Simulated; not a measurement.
Entries from a set of simulations; values are calculated unless marked as measured.

```cif
data_ceau9
_symmetry_space_group_name_H-M 'P 1'
_symmetry_Int_Tables_number 1
_cell_length_a 8.1600
_cell_length_b 2.8850
_cell_length_c 24.1580
_cell_angle_alpha 90.000
_cell_angle_beta 90.000
_cell_angle_gamma 90.000
_cell_volume 568.72
loop_
_atom_site_label
_atom_site_type_symbol
_atom_site_fract_x
_atom_site_fract_y
_atom_site_fract_z
_atom_site_occupancy
Au1 Au 0.00000 0.00000 0.35185 1
Au2 Au 0.50000 0.00000 0.35185 1
Au3 Au 0.25000 0.50000 0.41156 1
Au4 Au 0.75000 0.50000 0.41156 1
Au5 Au 0.00000 0.00000 0.47382 1
Au6 Au 0.50000 0.00000 0.47941 1
Au7 Au 0.24635 0.50000 0.54182 1
Au8 Au 0.75365 0.50000 0.54182 1
Au9 Au 0.00000 0.00000 0.60144 1
Ce10 Ce 0.50000 0.00000 0.61235 1
_calc_subject 'Simulated STM of Au(110)-(1x2)-Ce surface alloy'
_calc_method 'plane-wave DFT, PBE, built-in PAW; Tersoff-Hamann images (and 1 further level or step)'
_calc_program 'unnamed code'
_calc_settings_of_one_run 'cutoff 420 eV, 8×20×1 k-mesh, Fermi-Dirac occupations, smearing width 0.05 eV, surface Au(110)-(1x2)-Ce surface alloy, biases (-0.3, -1, -2, 0.3, 1, 2) V, heights (3, 4.5) Å'
_calc_cost '4 runs, 11 min in all on 4 threads of Arm Neoverse V2, shared host (the runs of this entry)'
_calc_notes 'This run has no spin polarisation, although Ce can carry a moment. The program’s warnings: xc potential rough in thin density. The in-plane cell was held at the value typed in, not relaxed. The main runs have no spin polarisation; a magnetic state could lie lower and would change these results. Spin-orbit coupling is left out, which matters for the bands of elements this heavy.'
_calc_work_function '2.85 eV'
_calc_filled_states_sample_bias_minus_0p3_v_setpoint_the_mean_density_at_3_a 'corrugation 1.3 Å, highest 1.4 Å off the nearest upper atom (Ce)'
_calc_filled_states_sample_bias_minus_0p3_v_setpoint_the_mean_density_at_4p5_a 'corrugation 0.77 Å, highest 1.4 Å off the nearest upper atom (Ce)'
_calc_filled_states_sample_bias_minus_1_v_setpoint_the_mean_density_at_3_a 'corrugation 0.91 Å, highest 1.4 Å off the nearest upper atom (Ce)'
_calc_filled_states_sample_bias_minus_1_v_setpoint_the_mean_density_at_4p5_a 'corrugation 0.55 Å, highest 1.4 Å off the nearest upper atom (Ce)'
_calc_filled_states_sample_bias_minus_2_v_setpoint_the_mean_density_at_3_a 'corrugation 0.72 Å, highest 1.4 Å off the nearest upper atom (Ce)'
_calc_filled_states_sample_bias_minus_2_v_setpoint_the_mean_density_at_4p5_a 'corrugation 0.39 Å, highest 1.4 Å off the nearest upper atom (Ce)'
_calc_empty_states_sample_bias_plus_0p3_v_setpoint_the_mean_density_at_3_a 'corrugation 1.2 Å, highest 1.4 Å off the nearest upper atom (Ce)'
_calc_empty_states_sample_bias_plus_0p3_v_setpoint_the_mean_density_at_4p5_a 'corrugation 0.78 Å, highest 1.4 Å off the nearest upper atom (Ce)'
_calc_empty_states_sample_bias_plus_1_v_setpoint_the_mean_density_at_3_a 'corrugation 1.6 Å, highest 1.4 Å off the nearest upper atom (Ce)'
_calc_empty_states_sample_bias_plus_1_v_setpoint_the_mean_density_at_4p5_a 'corrugation 1.3 Å, highest 1.4 Å off the nearest upper atom (Ce)'
```

[Logs are printed without paths, hosts, clocks, repeated set-up lines and the standing remarks that a program may print on its own settings, such as how far it seeks lower states.]

[Hosts, paths, dates, database ids (printed as entryN), source tags and the programs' standing remarks are cut or masked in the printed files.]
